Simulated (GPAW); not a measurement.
# How the plane-wave cutoff moves the magnetism of 1 ML Fe on Ta(001), 3 substrate layers

Wanted: the cheapest choice of the plane-wave cutoff that holds the magnetic results of 1 ML Fe on Ta(001), 3 substrate layers.

Method: PBE; plane waves with GPAW's PAW setups, scalar-relativistic, in GPAW 26.7.0.

## (1) The structure

The cell holds 4 atoms: 3 Ta and 1 Fe. Its edges and angles: a = 3.303 Å, b = 3.303 Å, c = 18.638 Å, α = 90.0°, β = 90.0°, γ = 90.0°. pseudomorphic film on the substrate's lattice, hard-sphere layer spacings, unrelaxed, 14 A of vacuum. Vacuum lies along c.

Structure file:

```cif
data_structure
_symmetry_space_group_name_H-M 'P 1'
_symmetry_Int_Tables_number 1
_cell_length_a 3.3026
_cell_length_b 3.3026
_cell_length_c 18.6378
_cell_angle_alpha 90.000
_cell_angle_beta 90.000
_cell_angle_gamma 90.000
_cell_volume 203.28
loop_
_atom_site_label
_atom_site_type_symbol
_atom_site_fract_x
_atom_site_fract_y
_atom_site_fract_z
_atom_site_occupancy
Ta1 Ta 0.00000 0.00000 0.37558 1
Ta2 Ta 0.50000 0.50000 0.46418 1
Ta3 Ta 0.00000 0.00000 0.55278 1
Fe4 Fe 0.50000 0.50000 0.62442 1
```

## (2) Rung 1 (250 eV), start ferro +

The ladder starts at a low cutoff and climbs, to see from where on the results stand still.

order1.py reads:

```python
import json
import numpy as np
from ase import Atoms
from ase.parallel import paropen, parprint
from gpaw import GPAW

atoms = Atoms(['Ta', 'Ta', 'Ta', 'Fe'],
    cell=[[3.30256, 0.0, 0.0],
         [0.0, 3.30256, 0.0],
         [0.0, 0.0, 18.63782]],
    scaled_positions=[[0.0, 0.0, 0.37558],
         [0.5, 0.5, 0.464179],
         [0.0, 0.0, 0.552777],
         [0.5, 0.5, 0.62442]],
    pbc=True,
    magmoms=[0.0, 0.0, 0.0, 2.8])
atoms.calc = GPAW(mode={'name': 'pw', 'ecut': 250},
    xc='PBE',
    kpts={'size': (8, 8, 1), 'gamma': True},
    occupations={'name': 'fermi-dirac', 'width': 0.05},
    convergence={'density': 1e-05, 'energy': 1e-05},
    maxiter=200,
    symmetry={'tolerance': 1e-4},
    txt='order1.txt')
e = atoms.get_potential_energy(force_consistent=True)
res = {'free_energy': e, 'energy_sigma0': atoms.get_potential_energy(), 'fermi_energy': atoms.calc.get_fermi_level()}
res['moments'] = atoms.get_magnetic_moments().tolist()
res['total'] = atoms.get_magnetic_moment()
parprint('site moments (muB):', np.round(res['moments'], 3))
parprint(f"total moment: {res['total']:.3f} muB")
parprint(f'free energy: {e:.6f} eV')
atoms.calc.write('order1.gpw')
with paropen('results.json', 'w') as f:
    json.dump(res, f)
```

Started as:

```sh
$ OMP_NUM_THREADS=1 mpirun -n 4 gpaw python order1.py > order1.log
```

Log:

```text
site moments (muB): [ 0.006  0.083 -0.316  2.442]
total moment: 2.209 muB
free energy: -34.218047 eV

--- order1.txt ---
Input parameters:
  mode=PW(ecut=250),
  convergence={'density': 1e-05, 'energy': 1e-05},
  kpts=MonkhorstPack(size=(8, 8, 1), gamma=True),
  maxiter=200,
  occupations=Occupations(name='fermi-dirac', width=0.05),
  symmetry=Symmetry(tolerance=0.0001),
  xc=XC(name='PBE')

Diagonalizing LCAO Hamiltonian
Converting LCAO to pw mode
   .-------.
  /|       |
 * |       |
 | |       |
 | |       |
 | |       |
 | |       |
 | |       |
 | |       |
 | |       |
 | |  Fe   |
 | |       |
 Ta|       |
 | |  Ta   |
 | |       |
 | |       |
 Ta|       |
 | |       |
 | |       |
 | |       |
 | |       |
 | |       |
 | |       |
 | .-------.
 |/       /
 *-------*

Atoms  # Å, Bohr magnetons
|   | symbol |        x |        y |         z |    initial magnetic moments |
|---|--------|----------|----------|-----------|-----------------------------|
| 0 |     Ta | 0.000000 | 0.000000 |  6.999992 | ( 0.0000,  0.0000,  0.0000) |
| 1 |     Ta | 1.651280 | 1.651280 |  8.651285 | ( 0.0000,  0.0000,  0.0000) |
| 2 |     Ta | 0.000000 | 0.000000 | 10.302558 | ( 0.0000,  0.0000,  0.0000) |
| 3 |     Fe | 1.651280 | 1.651280 | 11.637828 | ( 0.0000,  0.0000,  2.8000) |

Unit cell  # Å
| periodic |        x |        y |         z |   lengths |    angles |
|----------|----------|----------|-----------|-----------|-----------|
|      yes | 3.302560 | 0.000000 |  0.000000 |  3.302560 | 90.000000 |
|      yes | 0.000000 | 3.302560 |  0.000000 |  3.302560 | 90.000000 |
|      yes | 0.000000 | 0.000000 | 18.637820 | 18.637820 | 90.000000 |

Number of symmetries: 8

BZ-sampling:
  Number of BZ points: 64
  Number of IBZ points: 15

  Monkhorst-Pack size: [8, 8, 1]
  Monkhorst-Pack shift: [0.0625, 0.0625, 0.0]

Plane wave coefficients: 1846
Cutoff: 250.0 eV

Spin-components: 2 (collinear spins)
Bands:           34
Projectors:      24
Spin-degeneracy: 1
Datatype:        complex128

Parallelization:
  kpt:    4
  domain: 1
  band:   1

Density:
  Valence electrons: 47.0
  Components: 2
  Grid points: [14 14 70]
  Charge: 0.0  # |e|

Potential:
  Grid points: [14 14 70]

[... setups left out ...]
Reference energy: -1307136.778803  # eV

eigensolver:
  PPCG
  Converge bands: occupied
  niter=2

density mixing:
  MSR1-Mixer
  Pratt-step length: 0.05
  Maximum mixing coefficient: 0.75
  Old densities: 10
  SVD Regularization: 0.005
  Good broyden scale: 1.0
  Trust region scale: 1.0
  Backstep threshold: 4.0
  History deletion threshold: 6.0
  Fourier metric: weight=20.0, sigma=0.015

occupation numbers:
  Fermi-Dirac:
    width: 0.0500  # eV

poisson solver:
  ecut: 2000.0  # eV

xc functional:
  name: PBE with 2 nearest neighbor stencil

convergence criteria:
- Maximum integral of absolute [dens]ity change: 1e-05 electrons / valence electron
- Maximum [total energy] change in last 3 cyles: 1e-05 eV / valence electron
- Maximum integral of absolute [eigenst]ate change: 4e-08 eV^2 / valence electron
maximum number of iterations: 200

SCF iterations
|iter     |      energy | eigst |  dens |  magmom |
|---------|-------------|-------|-------|---------|
|iter:   1|       0s |  -37.460881 | -0.08 |       |  +2.8049|
|iter:   2|       0s |  -37.260669 | -0.93 | -0.82 |  +2.7203|
|iter:   3|       1s |  -35.598042 | -1.58 | -0.86 |  +2.7374|
|iter:   4|       1s |  -34.738015 | -1.13 | -0.95 |  +2.6279|
|iter:   5|       2s |  -34.422479 | -1.98 | -1.13 |  +2.5683|
|iter:   6|       3s |  -34.272951 | -1.80 | -1.20 |  +2.4693|
|iter:   7|       3s |  -34.146722 | -1.79 | -1.32 |  +2.3685|
|iter:   8|       4s |  -34.165226 | -2.53 | -1.61 |  +2.3002|
|iter:   9|       5s |  -34.180024 | -3.24 | -1.82 |  +2.2363|
|iter:  10|       5s |  -34.188478 | -3.44 | -2.03 |  +2.1968|
|iter:  11|       6s |  -34.192509 | -3.83 | -2.42 |  +2.1880|
|iter:  12|       6s |  -34.192109 | -4.16 | -2.27 |  +2.1887|
|iter:  13|       7s |  -34.192957 | -4.37 | -2.69 |  +2.1943|
|iter:  14|       8s |  -34.193202 | -4.91 | -3.04 |  +2.2033|
|iter:  15|       8s |  -34.193124c| -5.51 | -3.17 |  +2.2064|
|iter:  16|       9s |  -34.193110c| -6.12 | -3.41 |  +2.2099|
|iter:  17|      10s |  -34.193085c| -6.44 | -3.74 |  +2.2110|
|iter:  18|      10s |  -34.193094c| -6.80 | -3.73 |  +2.2105|
|iter:  19|      11s |  -34.193092c| -7.25 | -4.28 |  +2.2106|
|iter:  20|      12s |  -34.193090c| -7.51c| -4.39 |  +2.2105|
|iter:  21|      12s |  -34.193090c| -7.88c| -4.68 |  +2.2102|
|iter:  22|      12s |  -34.193090c| -8.05c| -4.91 |  +2.2099|
|iter:  23|      13s |  -34.193092c| -8.00c| -4.87 |  +2.2094|
|iter:  24|      13s |  -34.193090c| -8.25c| -5.20c|  +2.2093|

Converged in 24 steps
Energy contributions relative to reference atoms: (reference = -1307136.778803)

Energy contributions:
  Kinetic:          12.042307
  Coulomb:         -16.020888
  Zero:              0.263325
  External:          0.000000
  Xc:              -30.452878
  Entropy:          -0.049912
  Spinorbit:         0.000000
  ----------------------------
  Free energy:     -34.218047
  Extrapolated:    -34.193090

dipole moment: (-23.740589, -23.740589, -0.024752)  # |e|*Ang

Total magnetic moment: (0.000000, 0.000000, 2.209349)

Local magnetic moments
|        x |        y |         z |
|----------|----------|-----------|
| 0.000000 | 0.000000 |  0.005553 |  # Ta   0
| 0.000000 | 0.000000 |  0.083135 |  # Ta   1
| 0.000000 | 0.000000 | -0.316220 |  # Ta   2
| 0.000000 | 0.000000 |  2.442306 |  # Fe   3

Fermi level: 1.233
Eigenvalues  # (at kpt = [0.000, 0.000, 0.000])
| band index |      eig [eV] | occ [0-1] |      eig [eV] | occ [0-1] |
|------------|---------------|-----------|---------------|-----------|
|          0 |       -66.903 |     1.000 |       -66.900 |     1.000 |
|        ... |               |           |               |           |
|         14 |        -2.612 |     1.000 |        -2.374 |     1.000 |
|         15 |        -2.359 |     1.000 |        -2.299 |     1.000 |
|         16 |        -1.913 |     1.000 |        -1.204 |     1.000 |
|         17 |        -1.565 |     1.000 |        -0.798 |     1.000 |
|         18 |        -0.967 |     1.000 |         0.904 |     0.999 |
|         19 |        -0.967 |     1.000 |         1.114 |     0.915 |
|         20 |        -0.544 |     1.000 |         1.346 |     0.094 |
|         21 |        -0.021 |     1.000 |         1.346 |     0.094 |
|         22 |         0.493 |     1.000 |         1.445 |     0.014 |
|         23 |         1.208 |     0.620 |         1.625 |     0.000 |
|         24 |         1.629 |     0.000 |         1.625 |     0.000 |
|         25 |         1.629 |     0.000 |         1.707 |     0.000 |
|         26 |         2.340 |     0.000 |         2.495 |     0.000 |
|         27 |         2.534 |     0.000 |         2.495 |     0.000 |
|         28 |         2.534 |     0.000 |         2.495 |     0.000 |
|         29 |         3.302 |     0.000 |         3.590 |     0.000 |
|        ... |               |           |               |           |
|         33 |         5.042 |     0.000 |         5.067 |     0.000 |

No gap
No difference between direct/indirect transitions
```

Run time: 17 s. Hardware: 4 MPI ranks of Intel Xeon Platinum 8488C (Sapphire Rapids), shared host; peak memory 0.78 GiB.

Spin moment in the augmentation sphere by atom:

```
atom  spin moment in the augmentation sphere (μB)
 Ta1                                         0.01
 Ta2                                         0.08
 Ta3                                        -0.32
 Fe4                                         2.44
```

This step gave:

```yaml
magnetization: 2.209 μB
final_state: ferromagnetic
```

After 24 cycles the largest moment stands at 2.44 μB.

## (3) Rung 1 (250 eV), start antiferro q=(0,1/2,0) +-

The second start gives the energy difference between the two end states, the quantity that is followed up the ladder. Its q is in fractions of the reciprocal vectors of the first run's cell.

order2.py reads:

```python
import json
import numpy as np
from ase import Atoms
from ase.parallel import paropen, parprint
from gpaw import GPAW

atoms = Atoms(['Ta', 'Ta', 'Ta', 'Ta', 'Ta', 'Ta', 'Fe', 'Fe'],
    cell=[[3.30256, 0.0, 0.0],
         [0.0, 6.60512, 0.0],
         [0.0, 0.0, 18.63782]],
    scaled_positions=[[0.0, 0.0, 0.37558],
         [0.0, 0.5, 0.37558],
         [0.5, 0.25, 0.464179],
         [0.5, 0.75, 0.464179],
         [0.0, 0.0, 0.552777],
         [0.0, 0.5, 0.552777],
         [0.5, 0.25, 0.62442],
         [0.5, 0.75, 0.62442]],
    pbc=True,
    magmoms=[0.0, 0.0, 0.0, 0.0, 0.0, 0.0, 2.8, -2.8])
atoms.calc = GPAW(mode={'name': 'pw', 'ecut': 250},
    xc='PBE',
    kpts={'size': (8, 4, 1), 'gamma': True},
    occupations={'name': 'fermi-dirac', 'width': 0.05},
    convergence={'density': 1e-05, 'energy': 1e-05},
    maxiter=200,
    symmetry={'tolerance': 1e-4},
    txt='order2.txt')
e = atoms.get_potential_energy(force_consistent=True)
res = {'free_energy': e, 'energy_sigma0': atoms.get_potential_energy(), 'fermi_energy': atoms.calc.get_fermi_level()}
res['moments'] = atoms.get_magnetic_moments().tolist()
res['total'] = atoms.get_magnetic_moment()
parprint('site moments (muB):', np.round(res['moments'], 3))
parprint(f"total moment: {res['total']:.3f} muB")
parprint(f'free energy: {e:.6f} eV')
atoms.calc.write('order2.gpw')
with paropen('results.json', 'w') as f:
    json.dump(res, f)
```

Started as:

```sh
$ OMP_NUM_THREADS=1 mpirun -n 4 gpaw python order2.py > order2.log
```

Log:

```text
site moments (muB): [-0.    -0.     0.012 -0.012 -0.    -0.     2.345 -2.345]
total moment: -0.000 muB
free energy: -68.394343 eV

--- order2.txt ---
Input parameters:
  mode=PW(ecut=250),
  convergence={'density': 1e-05, 'energy': 1e-05},
  kpts=MonkhorstPack(size=(8, 4, 1), gamma=True),
  maxiter=200,
  occupations=Occupations(name='fermi-dirac', width=0.05),
  symmetry=Symmetry(tolerance=0.0001),
  xc=XC(name='PBE')

Diagonalizing LCAO Hamiltonian
Converting LCAO to pw mode
     .-------.
    /|       |
   / |       |
  /  |       |
 *   |       |
 |   |       |
 |   |       |
 |   |       |
 |   |       |
 |   |       |
 |   |  Fe   |
 |   |       |
 | Ta|Fe     |
 |   |  Ta   |
 Ta  |       |
 |   |Ta     |
 | Ta|       |
 |   |       |
 Ta  |       |
 |   |       |
 |   |       |
 |   |       |
 |   |       |
 |   .-------.
 |  /       /
 | /       /
 |/       /
 *-------*

Atoms  # Å, Bohr magnetons
|   | symbol |        x |        y |         z |    initial magnetic moments |
|---|--------|----------|----------|-----------|-----------------------------|
| 0 |     Ta | 0.000000 | 0.000000 |  6.999992 | ( 0.0000,  0.0000,  0.0000) |
| 1 |     Ta | 0.000000 | 3.302560 |  6.999992 | ( 0.0000,  0.0000,  0.0000) |
| 2 |     Ta | 1.651280 | 1.651280 |  8.651285 | ( 0.0000,  0.0000,  0.0000) |
| 3 |     Ta | 1.651280 | 4.953840 |  8.651285 | ( 0.0000,  0.0000,  0.0000) |
| 4 |     Ta | 0.000000 | 0.000000 | 10.302558 | ( 0.0000,  0.0000,  0.0000) |
| 5 |     Ta | 0.000000 | 3.302560 | 10.302558 | ( 0.0000,  0.0000,  0.0000) |
| 6 |     Fe | 1.651280 | 1.651280 | 11.637828 | ( 0.0000,  0.0000,  2.8000) |
[...]
Energy contributions:
  Kinetic:          23.006118
  Coulomb:         -30.945722
  Zero:              0.529309
  External:          0.000000
  Xc:              -60.890724
  Entropy:          -0.093324
  Spinorbit:         0.000000
  ----------------------------
  Free energy:     -68.394343
  Extrapolated:    -68.347681

dipole moment: (-47.479702, -47.479756, -0.006988)  # |e|*Ang

Total magnetic moment: (0.000000, 0.000000, -0.000009)

Local magnetic moments
|        x |        y |         z |
|----------|----------|-----------|
| 0.000000 | 0.000000 | -0.000001 |  # Ta   0
| 0.000000 | 0.000000 | -0.000000 |  # Ta   1
| 0.000000 | 0.000000 |  0.011722 |  # Ta   2
| 0.000000 | 0.000000 | -0.011720 |  # Ta   3
| 0.000000 | 0.000000 | -0.000004 |  # Ta   4
| 0.000000 | 0.000000 | -0.000005 |  # Ta   5
| 0.000000 | 0.000000 |  2.345435 |  # Fe   6
| 0.000000 | 0.000000 | -2.345434 |  # Fe   7

Fermi level: 1.277
Eigenvalues  # (at kpt = [0.000, 0.000, 0.000])
| band index |      eig [eV] | occ [0-1] |      eig [eV] | occ [0-1] |
|------------|---------------|-----------|---------------|-----------|
|          0 |       -66.846 |     1.000 |       -66.846 |     1.000 |
|        ... |               |           |               |           |
|         37 |        -0.528 |     1.000 |        -0.528 |     1.000 |
|         38 |         0.289 |     1.000 |         0.289 |     1.000 |
|         39 |         0.321 |     1.000 |         0.321 |     1.000 |
|         40 |         0.375 |     1.000 |         0.375 |     1.000 |
[...]
|         50 |         1.914 |     0.000 |         1.914 |     0.000 |
|         51 |         2.318 |     0.000 |         2.318 |     0.000 |
|         52 |         2.477 |     0.000 |         2.477 |     0.000 |
|        ... |               |           |               |           |
|         60 |         4.074 |     0.000 |         4.074 |     0.000 |

No gap
No difference between direct/indirect transitions

[key lines of the parts left out:]
Converged in 33 steps
```

It took 72 s on 4 MPI ranks; peak memory 1 GiB; 4.8 min of CPU time.

Spin moment in the augmentation sphere by atom:

```
atom  spin moment in the augmentation sphere (μB)
 Ta1                                         0.00
 Ta2                                         0.00
 Ta3                                         0.01
 Ta4                                        -0.01
 Ta5                                         0.00
 Ta6                                         0.00
 Fe7                                         2.35
 Fe8                                        -2.35
```

Read from the output:

```yaml
magnetization: 0 μB
final_state: antiferromagnetic
```

This start lies +20.9 meV a seeded atom from the first; its largest moment is 2.35 μB.

## (4) Rung 2 (325 eV), start ferro +

order1.py is the script of step 2 with these lines changed:

```diff
@@ -16,3 +16,3 @@
     magmoms=[0.0, 0.0, 0.0, 2.8])
-atoms.calc = GPAW(mode={'name': 'pw', 'ecut': 250},
+atoms.calc = GPAW(mode={'name': 'pw', 'ecut': 325},
     xc='PBE',
```

Started as:

```sh
$ OMP_NUM_THREADS=1 mpirun -n 4 gpaw python order1.py > order1.log
```

Log:

```text
site moments (muB): [ 0.005  0.086 -0.321  2.447]
total moment: 2.211 muB
free energy: -34.708551 eV

--- order1.txt ---
Input parameters:
  mode=PW(ecut=325),
  convergence={'density': 1e-05, 'energy': 1e-05},
  kpts=MonkhorstPack(size=(8, 8, 1), gamma=True),
  maxiter=200,
  occupations=Occupations(name='fermi-dirac', width=0.05),
  symmetry=Symmetry(tolerance=0.0001),
  xc=XC(name='PBE')

[...]
|         17 |        -1.566 |     1.000 |        -0.800 |     1.000 |
[...]
|         27 |         2.525 |     0.000 |         2.485 |     0.000 |
|         28 |         2.525 |     0.000 |         2.485 |     0.000 |
|         29 |         3.291 |     0.000 |         3.583 |     0.000 |
|        ... |               |           |               |           |
|         33 |         5.017 |     0.000 |         5.042 |     0.000 |

No gap
No difference between direct/indirect transitions

[key lines of the parts left out:]
Free energy:     -34.708551
Converged in 24 steps
dipole moment: (-23.742314, -23.742314, -0.025365)  # |e|*Ang
Fermi level: 1.229
```

Elapsed: 20 s, on 4 MPI ranks; peak memory 0.83 GiB.

Numbers from this step:

* magnetization: 2.211 μB
* final state: ferromagnetic
* largest moment: 2.447 μB

The largest moment is that of rung 1, at 1.2 times its CPU time.

## (5) Rung 2 (325 eV), start antiferro q=(0,1/2,0) +-

order2.py is the script of step 3 with these lines changed:

```diff
@@ -20,3 +20,3 @@
     magmoms=[0.0, 0.0, 0.0, 0.0, 0.0, 0.0, 2.8, -2.8])
-atoms.calc = GPAW(mode={'name': 'pw', 'ecut': 250},
+atoms.calc = GPAW(mode={'name': 'pw', 'ecut': 325},
     xc='PBE',
```

Started as:

```sh
$ OMP_NUM_THREADS=1 mpirun -n 4 gpaw python order2.py > order2.log
```

Log:

```text
site moments (muB): [ 0.     0.     0.012 -0.012  0.     0.     2.348 -2.348]
total moment: 0.000 muB
free energy: -69.375873 eV

--- order2.txt ---
Input parameters:
  mode=PW(ecut=325),
  convergence={'density': 1e-05, 'energy': 1e-05},
  kpts=MonkhorstPack(size=(8, 4, 1), gamma=True),
  maxiter=200,
  occupations=Occupations(name='fermi-dirac', width=0.05),
  symmetry=Symmetry(tolerance=0.0001),
  xc=XC(name='PBE')

[...]
|         40 |         0.374 |     1.000 |         0.374 |     1.000 |
[...]
|         50 |         1.910 |     0.000 |         1.910 |     0.000 |
|         51 |         2.313 |     0.000 |         2.313 |     0.000 |
|         52 |         2.468 |     0.000 |         2.468 |     0.000 |
|        ... |               |           |               |           |
|         60 |         4.050 |     0.000 |         4.050 |     0.000 |

No gap
No difference between direct/indirect transitions

[key lines of the parts left out:]
Free energy:     -69.375873
Converged in 27 steps
dipole moment: (-47.483187, -47.483196, -0.007941)  # |e|*Ang
Fermi level: 1.273
```

It took 81 s on 4 MPI ranks; peak memory 1.2 GiB.

Read from the output:

| Quantity | Value |
| --- | --- |
| magnetization | 0 μB |
| final state | antiferromagnetic |
| largest moment | 2.348 μB |

This start lies +20.6 meV a seeded atom from the first, a change of -0.3 meV since rung 1; its largest moment is 2.35 μB.

## (6) Rung 3 (400 eV), start ferro +

order1.py is the script of step 4 with these lines changed:

```diff
@@ -16,3 +16,3 @@
     magmoms=[0.0, 0.0, 0.0, 2.8])
-atoms.calc = GPAW(mode={'name': 'pw', 'ecut': 325},
+atoms.calc = GPAW(mode={'name': 'pw', 'ecut': 400},
     xc='PBE',
```

Started as:

```sh
$ OMP_NUM_THREADS=1 mpirun -n 4 gpaw python order1.py > order1.log
```

Log:

```text
site moments (muB): [ 0.005  0.086 -0.323  2.45 ]
total moment: 2.207 muB
free energy: -34.933553 eV

--- order1.txt ---
Input parameters:
  mode=PW(ecut=400),
  convergence={'density': 1e-05, 'energy': 1e-05},
  kpts=MonkhorstPack(size=(8, 8, 1), gamma=True),
  maxiter=200,
  occupations=Occupations(name='fermi-dirac', width=0.05),
  symmetry=Symmetry(tolerance=0.0001),
  xc=XC(name='PBE')

[...]
|         17 |        -1.567 |     1.000 |        -0.798 |     1.000 |
[...]
|         27 |         2.525 |     0.000 |         2.485 |     0.000 |
|         28 |         2.525 |     0.000 |         2.485 |     0.000 |
|         29 |         3.286 |     0.000 |         3.577 |     0.000 |
|        ... |               |           |               |           |
|         33 |         5.018 |     0.000 |         5.042 |     0.000 |

No gap
No difference between direct/indirect transitions

[key lines of the parts left out:]
Free energy:     -34.933553
Converged in 25 steps
dipole moment: (-23.743087, -23.743087, -0.024862)  # |e|*Ang
Fermi level: 1.229
```

Elapsed: 28 s, on 4 MPI ranks; peak memory 0.94 GiB.

This step gave:

| Quantity | Value |
| --- | --- |
| magnetization | 2.207 μB |
| final state | ferromagnetic |
| largest moment | 2.450 μB |

The largest moment is that of rung 2, at 1.4 times its CPU time.

(Continued in part 2 of 2.)

[Logs and program files are shortened in this print: banners, set-up blocks, solver, clock and traceback lines can be left out without a mark of their own.]

[Logs are printed without paths, hosts, clocks, repeated set-up lines and the standing remarks that a program may print on its own settings, such as how far it seeks lower states.]

[Hosts, paths, dates, database ids (printed as entryN), source tags and the programs' standing remarks are cut or masked in the printed files.]

[Where a cell is said to come from a database of computed structures, the database is the Materials Project.]
